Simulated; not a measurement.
# Honeycomb GaAs monolayer in a perpendicular field

What dipole does a perpendicular field induce in the honeycomb GaAs monolayer, and does the gap follow? A positive field points along +c.

Calculated with an electronic-structure code; plane-wave DFT, PBE-D3(BJ), built-in PAW.

**1. The structure**

The cell holds 2 atoms: 1 As and 1 Ga. Its edges and angles: a = 4.050 Å, b = 4.050 Å, c = 32.180 Å, α = 90.0°, β = 90.0°, γ = 120.0°. Vacuum lies along c.

**2. Relaxation**

The starting cell is a guess, so the in-plane lattice and the atoms are relaxed first, with the slab cut off from its images along the normal.

File input.yaml:

```yaml
crystal:
  lattice:
    - [4.05, 0.0, 0.0]
    - [-2.025, 3.5074028853, 0.0]
    - [0.0, 0.0, 32.1799999985]
  atoms:
    - { symbol: As, position: [0.6666666667, 0.3333333333, 0.4909881914] }
    - { symbol: Ga, position: [0.3333333333, 0.6666666667, 0.5090118086] }
  periodic: [true, true, false]
kpoints:
  mp_grid: { grid: [12, 12, 1] }
hamiltonian:
  xc: pbe
  dispersion: d3bj
scf:
  occupations: { method: fermi_dirac, width: 0.05 }
  convergence: { dr2_threshold: 1.0e-09 }
relax:
  f_tol: 0.004
  max_steps: 90
  cell: {}
output:
  write_potential: true
  write_density: true
  volumetric_format: npy
```

Run with:

```sh
$ dft run input.yaml --threads 2 --pin off --max-ram 3072MiB --backend cpu --events-out ev --progress --plain --runs-dir out
```

Numbers of over 12 decimals in the logs are rounded to 6 here.

What it wrote:

```text
Warning: relax.cell: scf.convergence.dr2_threshold = 1e-9 eV is looser than the 1.78672889197e-10 eV advised for a relaxation that steers and ends on the stress (1e-10 eV for each atom of the cell: 2, times the square of relax.cell.stress_2d_tol = 0.05 N/m over 10.6 Å (the atoms' height at the walk's start and 5 Å past either face), 4.726e-2 GPa, over a crystal's default 0.05). What an SCF threshold leaves in a stress goes as its square root, and in the free energy as the threshold itself, and one threshold admits the most on a small cell: [figures from the program's tests cut] Set scf.convergence.dr2_threshold to 1.78672889197e-10 eV or tighter. [rest of the remark cut]
Engine: dft, aarch64-unknown-linux-gnu
Pseudopotentials: kind: paw
Pseudopotential: As, paw, valence charge 15, recommended cutoff 420 eV (normal), As.paw
Pseudopotential: Ga, paw, valence charge 13, recommended cutoff 420 eV (normal), Ga.paw
Functional definition: PBE
  parameter kappa = 0.804
  parameter beta = 0.066725
  exchange = pbe_x(kappa = kappa, mu = beta*pi^2/3)
  correlation = pbe_c(beta = beta)
Crystal: 2 atoms, lattice volume = 457.116 Å³
Basis set: ecut = 420 eV, 8927 PW (Γ), exchange–correlation on 60×60×432 points (8 copies of the dense FFT grid, shifted against one another)
Bands: 18, of which v1, the nominal top of the filled ones, is band 14 counted from 1 (13 counted from 0)
Symmetry: 6 space group operations
Space group: P3m1 (ITA 156), of the structure as read, at distance tolerance 7.7e-5 Å
k-points: 19 of 144 (time reversal used)
Non-local potential: As, projectors of the file, l = 0: 2, l = 1: 2, l = 2: 3, l = 3: 1
Non-local potential: Ga, projectors of the file, l = 0: 2, l = 1: 2, l = 2: 3, l = 3: 1
PAW form: soft (Blöchl's): semilocal exchange-correlation on the pseudo side does not see the compensation charge
PAW one-centre angular grid: As, 590 points (default); XC on 64 Gauss nodes
PAW one-centre angular grid: Ga, 590 points (default); XC on 64 Gauss nodes
Initial density: superposition of atomic densities (neutral atoms: chi_scale 0, normalization atom), corrected by the library's trained network
Initial wavefunctions: pseudopotential atomic-orbital guess
Functional: x = pbe(κ = 0.804, μ = 0.219515), c = pbe(β = 0.066725)
SCF iter   1: F=—  HF=-8639.314955 eV  |F-HF|=—  |Δ(HF+E_count)|=         —  Δρ=1.16e-3  dr2=8.49e-3  ethr=1.77e-3  ⟨swp⟩=9.4  Hψ=2167  notcnv=0
preconditioner: auto → none  [insulator: Δε(μ)=1.071 eV  Ē_g=14.291 eV  σ=0.050 eV  W_gap=1.00  n_scr=16 (ndim 8)  ℏωp=7.4 eV  f_vac=0.845  D(μ)=0.00/eV (n_scr^D=0)  ε∞_Penn≈1.3]
SCF iter   2: F=—  HF=-8639.313319 eV  |F-HF|=—  |Δ(HF+E_count)|=   1.64e-3  Δρ=4.81e-4  dr2=1.51e-3  ethr=3.03e-5  ⟨swp⟩=3.4  Hψ=867  notcnv=0
SCF iter   3: F=—  HF=-8639.314956 eV  |F-HF|=—  |Δ(HF+E_count)|=   1.64e-3  Δρ=3.35e-4  dr2=3.39e-3  ethr=5.41e-6  ⟨swp⟩=3.1  Hψ=633  notcnv=0
SCF iter   4: F=—  HF=-8639.314375 eV  |F-HF|=—  |Δ(HF+E_count)|=   5.81e-4  Δρ=1.18e-4  dr2=9.25e-5  ethr=5.41e-6  ⟨swp⟩=4.0  Hψ=652  notcnv=0
SCF iter   5: F=—  HF=-8639.314477 eV  |F-HF|=—  |Δ(HF+E_count)|=   1.02e-4  Δρ=5.04e-5  dr2=1.08e-5  ethr=3.30e-7  ⟨swp⟩=2.7  Hψ=624  notcnv=0
SCF iter   6: F=—  HF=-8639.314528 eV  |F-HF|=—  |Δ(HF+E_count)|=   5.06e-5  Δρ=8.09e-6  dr2=3.37e-7  ethr=3.87e-8  ⟨swp⟩=3.4  Hψ=717  notcnv=0
SCF iter   7: F=—  HF=-8639.314546 eV  |F-HF|=—  |Δ(HF+E_count)|=   1.78e-5  Δρ=2.63e-6  dr2=2.65e-8  ethr=1.20e-9  ⟨swp⟩=2.9  Hψ=711  notcnv=0
SCF iter   8: F=—  HF=-8639.314546 eV  |F-HF|=—  |Δ(HF+E_count)|=   6.46e-8  Δρ=8.29e-7  dr2=2.40e-9  ethr=9.45e-11  ⟨swp⟩=3.0  Hψ=557  notcnv=0
SCF iter   9: F=-8639.314546 eV  HF=-8639.314546 eV  |F-HF|=2.77e-9  |Δ(HF+E_count)|=   3.79e-8  Δρ=1.72e-7  dr2=1.01e-10  ethr=3.57e-12  ⟨swp⟩=10.7  Hψ=2195  notcnv=0
SCF 1 converged in 9 iterations: F = -8639.314546 eV  dr2 = 1.01e-10
  greatest PAW one-centre occupation: 0.999 electrons in one spin orbital (limit 2), on the As atom at site 0 (counted from 0), in its partial waves of l = 2
relax step   1: F+E_penalty+E_count = -8639.31454581 eV  Δ(F+E_penalty+E_count) = +0.000e0 eV  max|allowed force component| = 1.807e-2 eV/Å  Δτ_max = 0.0000 Å  P = -0.447 N/m  Ω = 457.116 Å³  fix = [c, alpha, beta]  reactions: c -0.000 N/m  (9 SCF iters, accepted)
Crystal: 2 atoms, lattice volume = 453.949 Å³
Basis set: ecut = 420 eV, 8891 PW (Γ), exchange–correlation on 60×60×432 points (8 copies of the dense FFT grid, shifted against one another)
Initial density: handed on by an earlier stage of this run
Initial wavefunctions: those handed on with the density
iter 1 solved again at ethr=8.01e-7 eV; its pass at ethr=3.10e-3 eV (dr2=2.24e-4 eV) is discarded
SCF iter   1: F=—  HF=-8639.316600 eV  |F-HF|=—  |Δ(HF+E_count)|=         —  Δρ=1.55e-4  dr2=2.47e-4  ethr=8.01e-7  ⟨swp⟩=3.0  Hψ=2244  notcnv=0
preconditioner: auto → none  [insulator: Δε(μ)=1.166 eV  Ē_g=14.388 eV  σ=0.050 eV  W_gap=1.00  n_scr=16 (ndim 8)  ℏωp=7.4 eV  f_vac=0.845  D(μ)=0.00/eV (n_scr^D=0)  ε∞_Penn≈1.3]
SCF iter   2: F=—  HF=-8639.316541 eV  |F-HF|=—  |Δ(HF+E_count)|=   5.97e-5  Δρ=8.54e-5  dr2=1.34e-4  ethr=8.01e-7  ⟨swp⟩=2.7  Hψ=558  notcnv=0
SCF iter   3: F=—  HF=-8639.316527 eV  |F-HF|=—  |Δ(HF+E_count)|=   1.34e-5  Δρ=5.27e-5  dr2=7.05e-5  ethr=4.77e-7  ⟨swp⟩=2.6  Hψ=476  notcnv=0
SCF iter   4: F=—  HF=-8639.316517 eV  |F-HF|=—  |Δ(HF+E_count)|=   9.98e-6  Δρ=2.14e-5  dr2=6.31e-6  ethr=2.52e-7  ⟨swp⟩=1.9  Hψ=383  notcnv=0
SCF iter   5: F=—  HF=-8639.316519 eV  |F-HF|=—  |Δ(HF+E_count)|=   1.62e-6  Δρ=5.96e-6  dr2=3.42e-7  ethr=2.25e-8  ⟨swp⟩=2.2  Hψ=482  notcnv=0
SCF iter   6: F=—  HF=-8639.316538 eV  |F-HF|=—  |Δ(HF+E_count)|=   1.92e-5  Δρ=1.22e-6  dr2=5.36e-9  ethr=1.22e-9  ⟨swp⟩=2.7  Hψ=549  notcnv=0
SCF iter   7: F=-8639.316538 eV  HF=-8639.316538 eV  |F-HF|=4.73e-10  |Δ(HF+E_count)|=   4.69e-9  Δρ=3.57e-7  dr2=3.78e-10  ethr=3.57e-12  ⟨swp⟩=10.8  Hψ=2349  notcnv=0
SCF 2 converged in 7 iterations: F = -8639.316538 eV  dr2 = 3.78e-10
relax step   2: F+E_penalty+E_count = -8639.31653809 eV  Δ(F+E_penalty+E_count) = -1.992e-3 eV  max|allowed force component| = 1.795e-2 eV/Å  Δτ_max = 0.0035 Å  P = -0.221 N/m  Ω = 453.949 Å³  energy of the carried Pulay correction = +6.262e-5 eV  fix = [c, alpha, beta]  reactions: c -0.000 N/m  (7 SCF iters, accepted)
Crystal: 2 atoms, lattice volume = 451.180 Å³
Basis set: ecut = 420 eV, 8867 PW (Γ), exchange–correlation on 60×60×432 points (8 copies of the dense FFT grid, shifted against one another)
iter 1 solved again at ethr=5.01e-7 eV; its pass at ethr=3.10e-3 eV (dr2=1.40e-4 eV) is discarded
SCF iter   1: F=—  HF=-8639.317173 eV  |F-HF|=—  |Δ(HF+E_count)|=         —  Δρ=1.35e-4  dr2=1.51e-4  ethr=5.01e-7  ⟨swp⟩=3.2  Hψ=2220  notcnv=0
preconditioner: auto → none  [insulator: Δε(μ)=1.218 eV  Ē_g=14.408 eV  σ=0.050 eV  W_gap=1.00  n_scr=16 (ndim 8)  ℏωp=7.4 eV  f_vac=0.845  D(μ)=0.00/eV (n_scr^D=0)  ε∞_Penn≈1.3]
SCF iter   2: F=—  HF=-8639.317145 eV  |F-HF|=—  |Δ(HF+E_count)|=   2.74e-5  Δρ=6.39e-5  dr2=7.54e-5  ethr=5.01e-7  ⟨swp⟩=2.5  Hψ=550  notcnv=0
SCF iter   3: F=—  HF=-8639.317139 eV  |F-HF|=—  |Δ(HF+E_count)|=   5.88e-6  Δρ=4.23e-5  dr2=3.62e-5  ethr=2.69e-7  ⟨swp⟩=3.5  Hψ=559  notcnv=0
SCF iter   4: F=—  HF=-8639.317135 eV  |F-HF|=—  |Δ(HF+E_count)|=   4.89e-6  Δρ=2.05e-5  dr2=4.35e-6  ethr=1.29e-7  ⟨swp⟩=1.9  Hψ=387  notcnv=0
SCF iter   5: F=—  HF=-8639.317132 eV  |F-HF|=—  |Δ(HF+E_count)|=   3.07e-6  Δρ=6.79e-6  dr2=4.74e-7  ethr=1.55e-8  ⟨swp⟩=2.1  Hψ=523  notcnv=0
SCF iter   6: F=—  HF=-8639.317152 eV  |F-HF|=—  |Δ(HF+E_count)|=   2.08e-5  Δρ=1.30e-6  dr2=6.58e-9  ethr=1.69e-9  ⟨swp⟩=2.8  Hψ=535  notcnv=0
SCF iter   7: F=-8639.317152 eV  HF=-8639.317152 eV  |F-HF|=3.09e-10  |Δ(HF+E_count)|=   5.76e-9  Δρ=4.11e-7  dr2=4.64e-10  ethr=3.57e-12  ⟨swp⟩=10.5  Hψ=2330  notcnv=0
SCF 3 converged in 7 iterations: F = -8639.317152 eV  dr2 = 4.64e-10
relax step   3: F+E_penalty+E_count = -8639.31715237 eV  Δ(F+E_penalty+E_count) = -6.143e-4 eV  max|allowed force component| = 1.107e-2 eV/Å  Δτ_max = 0.0021 Å  P = +0.020 N/m  Ω = 451.180 Å³  energy of the carried Pulay correction = +1.177e-4 eV  fix = [c, alpha, beta]  reactions: c +0.000 N/m  (7 SCF iters, accepted)
[...]
relax step   4: F+E_penalty+E_count = -8639.31717402 eV  Δ(F+E_penalty+E_count) = -2.165e-5 eV  max|allowed force component| = 2.049e-3 eV/Å  Δτ_max = 0.0024 Å  P = +0.001 N/m  Ω = 451.210 Å³  energy of the carried Pulay correction = +1.171e-4 eV  fix = [c, alpha, beta]  reactions: c +0.000 N/m  (6 SCF iters, accepted)
Basis set: ecut = 420 eV, 8867 PW (Γ), exchange–correlation on 54×54×432 points (8 copies of the dense FFT grid, shifted against one another)
Initial wavefunctions: pseudopotential atomic-orbital guess (no wavefunctions were taken with the density)
iter 1 solved again at ethr=3.22e-7 eV; its pass at ethr=3.10e-3 eV (dr2=9.01e-5 eV) is discarded
SCF iter   1: F=—  HF=-8639.317047 eV  |F-HF|=—  |Δ(HF+E_count)|=         —  Δρ=4.29e-6  dr2=2.83e-8  ethr=3.22e-7  ⟨swp⟩=5.3  Hψ=3438  notcnv=0
eigensolver tolerance schedule: the retry pair's looser diagonalisation over-reported the residual by 3177.98 of it (diagonalisation noise at 0.49 of the residual, at the tolerance the schedule requests for it); recorded, not acted on — ethr = c·dr2/N_el stays at c = 1.0e-1
preconditioner: auto → none  [insulator: Δε(μ)=1.232 eV  Ē_g=14.399 eV  σ=0.050 eV  W_gap=1.00  n_scr=16 (ndim 8)  ℏωp=7.4 eV  f_vac=0.845  D(μ)=0.00/eV (n_scr^D=0)  ε∞_Penn≈1.3]
SCF iter   2: F=—  HF=-8639.317060 eV  |F-HF|=—  |Δ(HF+E_count)|=   1.26e-5  Δρ=3.39e-6  dr2=2.45e-8  ethr=1.01e-10  ⟨swp⟩=4.1  Hψ=906  notcnv=0
SCF iter   3: F=—  HF=-8639.317060 eV  |F-HF|=—  |Δ(HF+E_count)|=   1.17e-8  Δρ=1.08e-6  dr2=2.49e-8  ethr=8.75e-11  ⟨swp⟩=2.3  Hψ=571  notcnv=0
SCF iter   4: F=—  HF=-8639.317060 eV  |F-HF|=—  |Δ(HF+E_count)|=   1.61e-9  Δρ=6.82e-7  dr2=1.33e-8  ethr=8.75e-11  ⟨swp⟩=3.5  Hψ=568  notcnv=0
SCF iter   5: F=-8639.317060 eV  HF=-8639.317060 eV  |F-HF|=4.27e-10  |Δ(HF+E_count)|=   2.06e-9  Δρ=2.03e-7  dr2=5.54e-10  ethr=3.57e-12  ⟨swp⟩=13.5  Hψ=3015  notcnv=0
SCF 5 converged in 5 iterations: F = -8639.317060 eV  dr2 = 5.54e-10
relax step   5: F+E_penalty+E_count = -8639.31706006 eV  Δ(F+E_penalty+E_count) = +1.140e-4 eV  max|allowed force component| = 2.028e-3 eV/Å  Δτ_max = 0.0000 Å  P = +0.001 N/m  Ω = 451.210 Å³  fix = [c, alpha, beta]  reactions: c +0.000 N/m  stress off target by 1.03e-3 N/m on what of the cell is left free  SCF on the basis re-selected at this cell (its energy is not comparable with the rows above)  (5 SCF iters)
basis re-selected at this cell: Δ(F+E_penalty+E_count) = +1.140e-4 eV, ΔP = -0.000 N/m vs the last step (what re-selecting the basis moved, of the pressure what is left beyond the Pulay correction that the steps carried, after the strain that the cell walked since its last selection, with what the two solves' SCF thresholds leave and, on support functions, any second-order correction that the steps lacked; it is no measure of the basis error at this ecutwfc). The dense FFT grid was sized anew with the basis: this SCF ran on 27×27×216 points, the steps before it on 30×30×216, so part of this shift can come from that change (see relax.cell in the input reference). [rest of the remark cut]
SCF converged after 5 iterations
Free energy (F): -8639.317060 eV
Harris-Foulkes:  -8639.317060 eV  (|F-HF|=4.27e-10)
Internal energy: -8639.317060 eV  (E = F + TS)
E sigma→0 (E₀):  -8639.317060 eV
Entropy (-TS):   -0.000000 eV (-0.000 meV/atom)
Fermi energy:    -4.538119 eV
--- Per-component energies (eV) ---
  E_band       = -667.965907
  E_kinetic    = 217.071727
  E_local      = -41224.969541  (includes V_loc(G=0)·N_el)
  E_nonlocal   = -246.980581
  E_hartree    = 20449.614438
  E_xc         = -147.253728
  E_vxc        = -135.611224  (∫ρ·V_xc dr)
  E_paw        = -3822.561321  (= ΣΔE_a)
  E_vpaw       = -176.705551  (= ΣTr[D̂ρ^β])
  E_aug_tail   = -0.000117  (compensation charges beyond the density's cutoff)
  E_ewald      = 16136.027738
  E_disp       = -0.265675  (pairwise vdW)
  E_smearing   = -0.000000  (= −TS)
  E_closure    = 0.000000  (closes the sum)
  Σ components = -8639.317060   (vs F -8639.317060, Δ=0.00e0)
--- Forces (eV/Å), atoms counted from 1 ---
  atom   1  As     0.00000000     0.00000000     0.00203269
  atom   2  Ga    -0.00000000    -0.00000000    -0.00202245
  max |Σ_I F_I| component: 1.02e-5 eV/Å
--- 2D stress c σ (N/m, compression-positive) ---
        0.001032      -0.000000       0.000000
       -0.000000       0.001032      -0.000000
        0.000000      -0.000000       0.000000
  P = ½ c Tr σ = 0.0010 N/m
--- Band table (eV; the first three rows and the last of 19) ---
  k-point 0: bands = [... 10 lower, -16.3115, -7.6817, -5.2687, -5.2687, -3.9514, -1.7888, -0.3064, -0.1108]
  k-point 1: bands = [... 10 lower, -16.2459, -7.7123, -6.0093, -5.4048, -3.2443, -1.7029, -0.2592, -0.2081]
  k-point 2: bands = [... 10 lower, -16.0536, -8.1021, -6.6786, -5.7302, -2.6063, -1.5661, -0.1799, 0.0590]
  k-point 18: bands = [... 10 lower, -14.6086, -11.1054, -8.3305, -5.1837, -3.3592, 0.2651, 1.4185, 2.0125]
  the weakly bound empty levels are not read free of the cell's end (no_gap_told)
--- Relaxed structure (4 steps of the walk, 4 accepted, 1 SCFs on fresh bases) ---
  F+E_penalty+E_count = -8639.31706006 eV   max|allowed force component| = 2.028e-3 eV/Å   (the final SCF, on the basis selected at the relaxed cell)
  cell:  # Å, volume = 451.2096 Å³
    - [4.023749, 0.0, 0]
    - [-2.011874, 3.484669, 0]
    - [0, 0, 32.1799999985]
  atoms:
    - { symbol: As, position: [0.666667, 0.333333, 0.490870] }
    - { symbol: Ga, position: [0.333333, 0.666667, 0.509130] }
```

Run time: 27 s. Hardware: 2 threads of Arm Neoverse V2, shared host; peak memory 0.63 GiB.

The steps of the relaxation:

```
step  energy less that of the first step (eV)  largest force component (eV/Å)  volume (Å³)
   1                                   0.0000                          0.0181       457.12
   2                                  -0.0020                          0.0180       453.95
   3                                  -0.0026                          0.0111       451.18
   4                                  -0.0026                          0.0020       451.21
  5*                                  -0.0025                          0.0020       451.21
```

Relaxation steps marked * repeat the geometry before them on a plane-wave basis chosen anew for their cell, so energy and pressure can jump there.

Forces are held to the 6 operations that the run works with; a distortion that breaks them can't arise in this run.

```
cell as run  before  after  change
      a (Å)   4.050  4.024  -0.6 %
      b (Å)   4.050  4.024  -0.6 %
```

The relaxed structure:

```xyz
2
Lattice="4.0237 0.0000 0.0000 -2.0119 3.4847 0.0000 0.0000 0.0000 32.1800" Properties=species:S:1:pos:R:3
As    2.0119    1.1616   15.7962
Ga    0.0000    2.3231   16.3838
```

The lattice constant a goes from 4.050 to 4.024 Å.

(Continued in part 2 of 3.)

[Logs are printed without paths, hosts, clocks, repeated set-up lines and the standing remarks that a program may print on its own settings, such as how far it seeks lower states.]

[Hosts, paths, dates, database ids (printed as entryN), source tags and the programs' standing remarks are cut or masked in the printed files.]

[Maps of the electrostatic potential energy from the program leave out the sawtooth potential of an applied field or a dipole correction, so their vacuum need not be flat; planar profiles and work functions include it.]
